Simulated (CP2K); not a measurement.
# Near-edge X-ray absorption of maleimide by TDDFT

Wanted: line positions and strengths at the O K edge of maleimide.

Method: linear-response TDDFT with core-valence separation, all-electron GAPW, in CP2K 2026.2.

## (1) Set-up

Bond lengths: O1–C2 1.215 Å, C2–N3 1.349 Å, N3–C4 1.349 Å, C4–O5 1.215 Å, C4–C6 1.466 Å, C2–C7 1.466 Å, C6–C7 1.335 Å, N3–H8 1.006 Å, C6–H9 1.075 Å, C7–H10 1.075 Å. Angles: O1–C2–N3 128.0°, O1–C2–C7 125.0°, N3–C2–C7 107.0°, C2–N3–C4 110.8°, C2–N3–H8 124.6°, C4–N3–H8 124.6°, N3–C4–O5 128.0°, N3–C4–C6 107.0°, O5–C4–C6 125.0°, C4–C6–C7 107.6°, C4–C6–H9 123.6°, C7–C6–H9 128.8°, C2–C7–C6 107.6°, C2–C7–H10 123.6°.

## (2) Relaxing the start structure

The start structure is a rough guess, built from the bonding pattern.

Input file run.inp:

```
&GLOBAL
  PROJECT mol
  RUN_TYPE GEO_OPT
  PRINT_LEVEL LOW
  PREFERRED_DIAG_LIBRARY SCALAPACK
&END GLOBAL
&MOTION
  &GEO_OPT
    OPTIMIZER BFGS
    MAX_ITER 60
    MAX_FORCE 6.0E-4
    MAX_DR 6.0E-3
    RMS_DR 3.0E-3
  &END GEO_OPT
&END MOTION
&FORCE_EVAL
  &DFT
    BASIS_SET_FILE_NAME BASIS_MOLOPT_UZH
    POTENTIAL_FILE_NAME POTENTIAL_UZH
    CHARGE 0
    &MGRID
      CUTOFF 320
      REL_CUTOFF 40
    &END MGRID
    &SCF
      EPS_SCF 1.0E-6
      MAX_SCF 60
    &END SCF
    &XC
      &XC_FUNCTIONAL PBE
      &END XC_FUNCTIONAL
    &END XC
  &END DFT
  &SUBSYS
    &CELL
      ABC 12 12 12
      PERIODIC XYZ
    &END CELL
    &TOPOLOGY
      &CENTER_COORDINATES
      &END CENTER_COORDINATES
    &END TOPOLOGY
    &COORD
      O     2.366900   -0.343300    0.124100
      C     1.169900   -0.144400    0.063500
      N     0.520300    1.036400    0.120000
      C    -0.812600    0.856000    0.018900
      O    -1.684900    1.701500    0.033100
      C    -1.041000   -0.586100   -0.116000
      C     0.150500   -1.187400   -0.089300
      H     0.969200    1.930400    0.223400
      H    -2.016600   -1.027200   -0.215700
      H     0.378300   -2.235900   -0.162000
    &END COORD
    &KIND O
      BASIS_SET TZV2P-MOLOPT-PBE-GTH-q6
      POTENTIAL GTH-PBE-q6
    &END KIND
    &KIND C
      BASIS_SET TZV2P-MOLOPT-PBE-GTH-q4
      POTENTIAL GTH-PBE-q4
    &END KIND
    &KIND N
      BASIS_SET TZV2P-MOLOPT-PBE-GTH-q5
      POTENTIAL GTH-PBE-q5
    &END KIND
    &KIND H
      BASIS_SET TZV2P-MOLOPT-PBE-GTH-q1
      POTENTIAL GTH-PBE-q1
    &END KIND
  &END SUBSYS
&END FORCE_EVAL
```

On the command line:

```
> OMP_NUM_THREADS=2 cp2k.psmp -i run.inp -o run.out
```

Numbers of over 12 decimals in the logs are rounded to 6 here.

Output:

```text
 [... set-up and first SCF ...]
    19 DIIS/Diag.  0.16E-05    1.0     0.00000087       -66.5148150642  1.04E-12
  *** SCF run converged in    19 steps ***
  Electronic density on regular grids:        -36.0000000202       -0.0000000202
  Core density on regular grids:               35.9999999980       -0.0000000020
  Total charge density on r-space grids:       -0.0000000222
  Total charge density g-space grids:          -0.0000000222
  Overlap energy of the core charge distribution:               2.95333e-06
[...]
Total charge density on r-space grids:        0.0000000670
  Total charge density g-space grids:           0.0000000670
  Overlap energy of the core charge distribution:               2.27376e-06
  Self energy of the core charge distribution:               -165.476623
  Core Hamiltonian energy:                                     49.101016
  Hartree energy:                                              67.366108
  Exchange-correlation energy:                                -17.513915
  Total energy:                                               -66.523412
 ENERGY| Total FORCE_EVAL ( QS ) energy [hartree]            -66.523412
```

It took 4.8 min on 2 threads of Arm Neoverse V2, shared host; peak memory 0.99 GiB; 8 min of CPU time.

The optimisation converged. Bond lengths (Å): O1–C2 1.222, C2–N3 1.402, C2–C7 1.503, N3–C4 1.402, C4–O5 1.222, C4–C6 1.502, C6–C7 1.342, C–H 1.086, N–H 1.015.

## (3) O K edge, PBEh(45%), aug-cc-pVDZ

One atom of each bonding pattern is excited: O1 (bonded to C), counted 2 times.

Input file run.inp:

```
&GLOBAL
  PROJECT mol
  RUN_TYPE ENERGY
  PRINT_LEVEL LOW
  PREFERRED_DIAG_LIBRARY SCALAPACK
&END GLOBAL
&FORCE_EVAL
  &DFT
    BASIS_SET_FILE_NAME EMSL_BASIS_SETS
    POTENTIAL_FILE_NAME POTENTIAL
    AUTO_BASIS RI_XAS MEDIUM
    CHARGE 0
    &MGRID
      CUTOFF 300
      REL_CUTOFF 50
      NGRIDS 5
    &END MGRID
    &QS
      METHOD GAPW
    &END QS
    &POISSON
      PERIODIC NONE
      PSOLVER WAVELET
    &END POISSON
    &SCF
      SCF_GUESS ATOMIC
      EPS_SCF 1.0E-07
      MAX_SCF 60
    &END SCF
    &XC
      &XC_FUNCTIONAL
        &HYB_GGA_XC_PBEH
          _BETA 0.45
        &END HYB_GGA_XC_PBEH
      &END XC_FUNCTIONAL
      &HF
        FRACTION 0.45
        &MEMORY
          MAX_MEMORY 3600
        &END MEMORY
      &END HF
    &END XC
    &XAS_TDP
      &DONOR_STATES
        DEFINE_EXCITED BY_INDEX
        ATOM_LIST 1
        STATE_TYPES 1s
        N_SEARCH 7
        LOCALIZE
      &END DONOR_STATES
      TAMM_DANCOFF T
      N_EXCITED 30
      GRID O 150 200
      &KERNEL
        RI_REGION 3
        &XC_FUNCTIONAL
          &HYB_GGA_XC_PBEH
            _BETA 0.45
          &END HYB_GGA_XC_PBEH
        &END XC_FUNCTIONAL
        &EXACT_EXCHANGE
          FRACTION 0.45
        &END EXACT_EXCHANGE
      &END KERNEL
    &END XAS_TDP
    &LOCALIZE
    &END LOCALIZE
  &END DFT
  &SUBSYS
    &CELL
      ABC 13 13 13
      PERIODIC NONE
    &END CELL
    &TOPOLOGY
      &CENTER_COORDINATES
      &END CENTER_COORDINATES
    &END TOPOLOGY
    &COORD
      O     2.415673   -0.358120    0.129954
      C     1.207104   -0.187351    0.064408
      N     0.544221    1.045887    0.129388
      C    -0.844243    0.883995    0.020930
      O    -1.675532    1.779056    0.041169
      C    -1.065313   -0.594511   -0.122584
      C     0.123458   -1.216673   -0.098123
      H     1.010499    1.940794    0.237422
      H    -2.061286   -1.015979   -0.225978
      H     0.345419   -2.277097   -0.176586
    &END COORD
    &KIND O
      BASIS_SET aug-cc-pVDZ
      POTENTIAL ALL
    &END KIND
    &KIND C
      BASIS_SET aug-cc-pVDZ
      POTENTIAL ALL
    &END KIND
    &KIND N
      BASIS_SET aug-cc-pVDZ
      POTENTIAL ALL
    &END KIND
    &KIND H
      BASIS_SET aug-cc-pVDZ
      POTENTIAL ALL
    &END KIND
  &END SUBSYS
&END FORCE_EVAL
```

Output:

```text
[banner, memory and clock lines left out]
 [... set-up lines ...]
 [... banner ...]
 TOTAL NUMBERS AND MAXIMUM NUMBERS
  Total number of            - Atomic kinds:                                   4
                             - Atoms:                                         10
                             - Shell sets:                                    71
                             - Shells:                                        78
                             - Primitive Cartesian functions:                140
                             - Cartesian basis functions:                    202
                             - Spherical basis functions:                    188
  Maximum angular momentum of the orbital basis functions:                     2
 SCF PARAMETERS         Density guess:                                    ATOMIC
                        max_scf:                                              60
                        max_scf_history:                                       0
                        max_diis:                                              4
                        eps_scf:                                        1.00E-07
                        eps_scf_history:                                0.00E+00
                        eps_diis:                                       1.00E-01
                        eps_eigval:                                     1.00E-05
                        level_shift [a.u.]:                             0.000000
                        Mixing method:                           DIRECT_P_MIXING
                        No outer SCF
 Extrapolation method: initial_guess
 Number of electrons:                                                         50
 Number of occupied orbitals:                                                 25
 Number of molecular orbitals:                                                25
 Number of orbital functions:                                                188
 Number of independent orbital functions:                                    188
 SCF WAVEFUNCTION OPTIMIZATION
  Step     Update method      Time    Convergence         Total energy    Change
     1 P_Mix/Diag. 0.40E+00   13.3     1.16475891      -361.0775933331 -3.61E+02
     2 P_Mix/Diag. 0.40E+00    2.6     0.65748579      -360.0527384363  1.02E+00
     3 P_Mix/Diag. 0.40E+00    2.6     0.36693936      -359.5836042146  4.69E-01
     4 P_Mix/Diag. 0.40E+00    2.6     0.20778026      -359.3571009893  2.27E-01
     5 P_Mix/Diag. 0.40E+00    2.6     0.11761983      -359.2416524291  1.15E-01
     6 P_Mix/Diag. 0.40E+00    2.6     0.06649125      -359.1799937254  6.17E-02
     7 DIIS/Diag.  0.33E-02    2.7     0.05722817      -359.1458426793  3.42E-02
     8 DIIS/Diag.  0.94E-03    2.6     0.00059938      -359.0989413794  4.69E-02
     9 DIIS/Diag.  0.14E-02    2.6     0.00143716      -359.0989387722  2.61E-06
    10 DIIS/Diag.  0.12E-02    2.6     0.00136723      -359.0989419626 -3.19E-06
    11 DIIS/Diag.  0.12E-03    2.5     0.00013553      -359.0989444030 -2.44E-06
    12 DIIS/Diag.  0.57E-04    2.6     0.00002815      -359.0989444179 -1.49E-08
    13 DIIS/Diag.  0.17E-04    2.6     0.00001351      -359.0989444195 -1.67E-09
    14 DIIS/Diag.  0.16E-05    2.6     0.00000140      -359.0989444198 -2.16E-10
    15 DIIS/Diag.  0.63E-06    2.6     0.00000064      -359.0989444198 -4.43E-12
    16 DIIS/Diag.  0.14E-06    2.6     0.00000016      -359.0989444198 -7.96E-13
    17 DIIS/Diag.  0.92E-07    2.6     0.00000008      -359.0989444198 -2.27E-13
  *** SCF run converged in    17 steps ***
  Electronic density on regular grids:        -37.0055090484       12.9944909516
  Core density on regular grids:               50.0000000000       -0.0000000000
  Hard and soft densities (Lebedev):         -245.1991689275     -232.2046773773
  Total Rho_soft + Rho1_hard - Rho1_soft      -50.0000005985
  Total charge density (r-space):              -0.0000005985
  Total Rho_soft + Rho0_soft (g-space):        -0.0000006794
  Overlap energy of the core charge distribution:               9.17298e-06
  Self energy of the core charge distribution:               -314.302226
  Core Hamiltonian energy:                                    -48.445392
  Hartree energy:                                             108.072556
  Exchange-correlation energy:                                -10.722511
  Hartree-Fock Exchange energy:                               -20.163575
  GAPW| Exc from hard and soft atomic rho1:                   -15.585598
  GAPW| local Eh = 1 center integrals:                        -57.952207
  Total energy:                                              -359.098944
  !===========================================================================!
  !                              XAS TDP                                      !
  !    Starting TDDFPT driven X-rays absorption spectroscopy calculations     !
  !===========================================================================!
  # Create and initialize the XAS_TDP environment
 LOCALIZE| The spread relative to a set of orbitals is computed
 LOCALIZE| Orbitals to be localized: Those with index between          1 and        7
 LOCALIZE| Spread defined by the Berry phase operator
 LOCALIZE| Optimal unitary transformation generated by Jacobi algorithm
  XAS_TDP| Reference calculation: Restricted Closed-Shell Kohn-Sham
  XAS_TDP| Tamm-Dancoff Approximation (TDA): On
  XAS_TDP| Transition Dipole Representation: VELOCITY
  XAS_TDP| EPS_PGF_XAS: 1.0E-05 (= EPS_PGF_ORB)
  XAS_TDP| EPS_FILTER: 1.0E-10
  XAS_TDP| Radial Grid(s) Info: Kind,  na,  nr
                                   O, 150, 200
  XAS_TDP| RI Region's Radius:  3.00 Ang
  XAS_TDP| XC Kernel Functional(s) used for the kernel:
 [... set-up lines ...]
  XAS_TDP| Exact Exchange Kernel: Yes
  EXACT_EXCHANGE| Scale: 0.450
  EXACT_EXCHANGE| Potential : Coulomb
  EXACT_EXCHANGE| EPS_SCREENING: 1.0E-08
  XAS_TDP| Overlap matrix occupation:  1.00
  # Localizing core orbitals for better identification
    Spread Functional     sum_in -w_i ln(|z_in|^2)    sum_in w_i(1-|z_in|^2)
                          sum_in w_i(1-|z_in|^2)/n
    Initial Spread (Berry) :                 4.0353405243        3.9224972561
                                             0.5603567509
    Localization by iterative Jacobi rotation
    Localization  for spin   1 converged in      3 iterations
    Spread Functional     sum_in -w_i ln(|z_in|^2)    sum_in w_i(1-|z_in|^2)
                          sum_in w_i(1-|z_in|^2)/n
    Total Spread (Berry) :                   0.5715261853        0.5709869861
                                             0.0815695694
  # Diagonalize localized MOs wrt the KS matrix in the subspace of each excited
    atom for better donor state identification.
  # Assign the relevant subset of the    7  lowest energy MOs to excited atoms
                    Associated    Associated        Distance to   MO spread (Ang^2)
  Spin  MO index    atom index     atom kind    MO center (Ang)   -w_i ln(|z_ij|^2)
     1         2             1             O          1.305E-04           1.498E-02
  # Integrating the xc kernel on the atomic grids ...
      Excited atom, natoms in RI_REGION:
                 1                    6
  # Computing the RI 3-center Coulomb integrals ...
  # Computing the RI 3-center Exchange integrals for batch    1(/   1) of 1 atoms of kind: O
  # Start of calculations for donor state of type 1s for atom   1 of kind O
    The following localized MO(s) have been associated with the donor state(s)
    based on the overlap with the components of a minimal STO basis:
                                             Spin   MO index     overlap(sum)
                                                1          2          0.99580
    The next best overlap for spin 1 is 0.00000 for MO with index    1
    Mulliken population analysis retricted to the associated MO(s) yields:
                                                  Spin  MO index     charge
                                                     1         2      0.996
    Calculations done:
    First singlet XAS excitation energy (eV):                526.371070
  !===========================================================================!
  !     End of TDDFPT driven X-rays absorption spectroscopy calculations      !
  !===========================================================================!
 ENERGY| Total FORCE_EVAL ( QS ) energy [hartree]           -359.098944
```

Run time: 61 s. Hardware: 2 threads; peak memory 1.9 GiB; 1.7 min of CPU time.

188 basis functions. The leading line of an atom is its first one with 35 % of the strongest within 2.5 eV of its lowest line over the strength cut. The first lines with a strength over 0.0015, states within 0.01 eV together:

| atom | energy (eV) | states | strength, one atom |
| --- | --- | --- | --- |
| O1 (bonded to C), 2 alike | 526.37 | 1 | 0.0363 |
|  | 531.69 | 1 | 0.0053 |
|  | 532.40 | 1 | 0.0022 |
|  | 533.13 | 1 | 0.0024 |
|  | 533.17 | 1 | 0.0019 |
|  | 533.54 | 1 | 0.0019 |
|  | 533.90 | 1 | 0.0017 |

On this uncorrected scale the thresholds (GW2X ionisation energy less its shift, from the run below) lie at O1 533.5 eV; lines above them are discretised continuum.

Broadened with Gaussians of full width 0.5 eV, alike atoms added (oscillator strength per eV; rows of zeros left out):

| E (eV) | sum |
| --- | --- |
| 525.75 | 0.002 |
| 526.00 | 0.030 |
| 526.25 | 0.116 |
| 526.50 | 0.113 |
| 526.75 | 0.028 |
| 527.00 | 0.002 |
| 531.25 | 0.002 |
| 531.50 | 0.014 |
| 531.75 | 0.020 |
| 532.00 | 0.009 |
| 532.25 | 0.007 |
| 532.50 | 0.008 |
| 532.75 | 0.006 |
| 533.00 | 0.014 |
| 533.25 | 0.017 |
| 533.50 | 0.012 |
| 533.75 | 0.010 |
| 534.00 | 0.007 |
| 534.25 | 0.004 |
| 534.50 | 0.010 |
| 534.75 | 0.022 |
| 535.00 | 0.021 |
| 535.25 | 0.014 |
| 535.50 | 0.011 |
| 535.75 | 0.020 |
| 536.00 | 0.044 |
| 536.25 | 0.054 |
| 536.50 | 0.024 |
| 536.75 | 0.019 |
| 537.00 | 0.042 |
| 537.25 | 0.066 |
| 537.50 | 0.045 |
| 537.75 | 0.015 |
| 538.00 | 0.011 |
| 538.25 | 0.009 |

## (4) GW2X correction, O K edge

Changed: GW2X switched on. The orbitals of the earlier run with this functional and basis are copied in, so most of the SCF is skipped.

run.inp, as its differences from that of step 3:

```diff
@@ -25,3 +25,3 @@
     &SCF
-      SCF_GUESS ATOMIC
+      SCF_GUESS RESTART
       EPS_SCF 1.0E-07
@@ -64,2 +64,4 @@
       &END KERNEL
+      &GW2X
+      &END GW2X
     &END XAS_TDP
```

Output:

```text
 [... SCF ...]
 Total energy:                                              -359.098944
 [...]
  # Start of calculations for donor state of type 1s for atom   1 of kind O
    The following localized MO(s) have been associated with the donor state(s)
    based on the overlap with the components of a minimal STO basis:
                                             Spin   MO index     overlap(sum)
                                                1          2          0.99580
    The next best overlap for spin 1 is 0.00000 for MO with index    1
    Mulliken population analysis retricted to the associated MO(s) yields:
                                                  Spin  MO index     charge
                                                     1         2      0.996
    - GW2X correction for donor MO with spin  1 and MO index    2:
                             iteration                convergence (eV)
                                     1                       15.911756
                                     2                        5.740757
                                     3                        0.222636
                                     4                        0.000256
      Final GW2X shift for this donor MO (eV):   4.646145
    Calculations done:
    First singlet XAS excitation energy (eV):                531.017211
    Ionization potentials for XPS (GW2X):                    538.127406
  !===========================================================================!
  !     End of TDDFPT driven X-rays absorption spectroscopy calculations      !
  !===========================================================================!
 ENERGY| Total FORCE_EVAL ( QS ) energy [hartree]           -357.435204
```

The job ended after 20 s (2 threads; peak memory 2 GiB).

The closing ENERGY line (-357.435 Ha) differs from the SCF total energy (-359.099 Ha); it is printed after the GW2X step and isn't used here.

Against PBEh(45%) in aug-cc-pVDZ, the leading line moves by +4.65 eV, to 531.02 eV.

| atom | GW2X shift (eV) | core ionisation energy (eV) | leading line (eV) | term value (eV) |
| --- | --- | --- | --- | --- |
| O1 | 4.65 | 538.13 | 531.02 | 7.11 |

## (5) Another functional, O K edge

Changed: functional from PBEh(45%) to PBE.

run.inp, as its differences from that of step 3:

```diff
@@ -31,12 +31,5 @@
       &XC_FUNCTIONAL
-        &HYB_GGA_XC_PBEH
-          _BETA 0.45
-        &END HYB_GGA_XC_PBEH
+        &PBE
+        &END PBE
       &END XC_FUNCTIONAL
-      &HF
-        FRACTION 0.45
-        &MEMORY
-          MAX_MEMORY 3600
-        &END MEMORY
-      &END HF
     &END XC
@@ -56,9 +49,5 @@
         &XC_FUNCTIONAL
-          &HYB_GGA_XC_PBEH
-            _BETA 0.45
-          &END HYB_GGA_XC_PBEH
+          &PBE
+          &END PBE
         &END XC_FUNCTIONAL
-        &EXACT_EXCHANGE
-          FRACTION 0.45
-        &END EXACT_EXCHANGE
       &END KERNEL
```

Output:

```text
 [... SCF ...]
 Total energy:                                              -359.091159
 [...]
  # Start of calculations for donor state of type 1s for atom   1 of kind O
    The following localized MO(s) have been associated with the donor state(s)
    based on the overlap with the components of a minimal STO basis:
                                             Spin   MO index     overlap(sum)
                                                1          2          0.99394
    The next best overlap for spin 1 is 0.00000 for MO with index    1
    Mulliken population analysis retricted to the associated MO(s) yields:
                                                  Spin  MO index     charge
                                                     1         2      0.994
    Calculations done:
    First singlet XAS excitation energy (eV):                507.505030
  !===========================================================================!
  !     End of TDDFPT driven X-rays absorption spectroscopy calculations      !
  !===========================================================================!
 ENERGY| Total FORCE_EVAL ( QS ) energy [hartree]           -359.091159
```

The job ended after 46 s (2 threads; peak memory 1.1 GiB; 72 s of CPU time).

Against PBEh(45%) in aug-cc-pVDZ, the leading line moves by -18.87 eV, to 507.50 eV; the strength of O1's goes from 0.0363 to 0.0133, so the two may not be the same state. The next line of O1 over the strength cut lies 3.52 eV higher, against 5.32.

(Continued in part 2 of 2.)

[Banner, clock and machine lines of the logs are left out without a mark of their own.]

[Logs are printed without paths, hosts, clocks, repeated set-up lines and the standing remarks that a program may print on its own settings, such as how far it seeks lower states.]

[Hosts, paths, dates, database ids (printed as entryN), source tags and the programs' standing remarks are cut or masked in the printed files.]
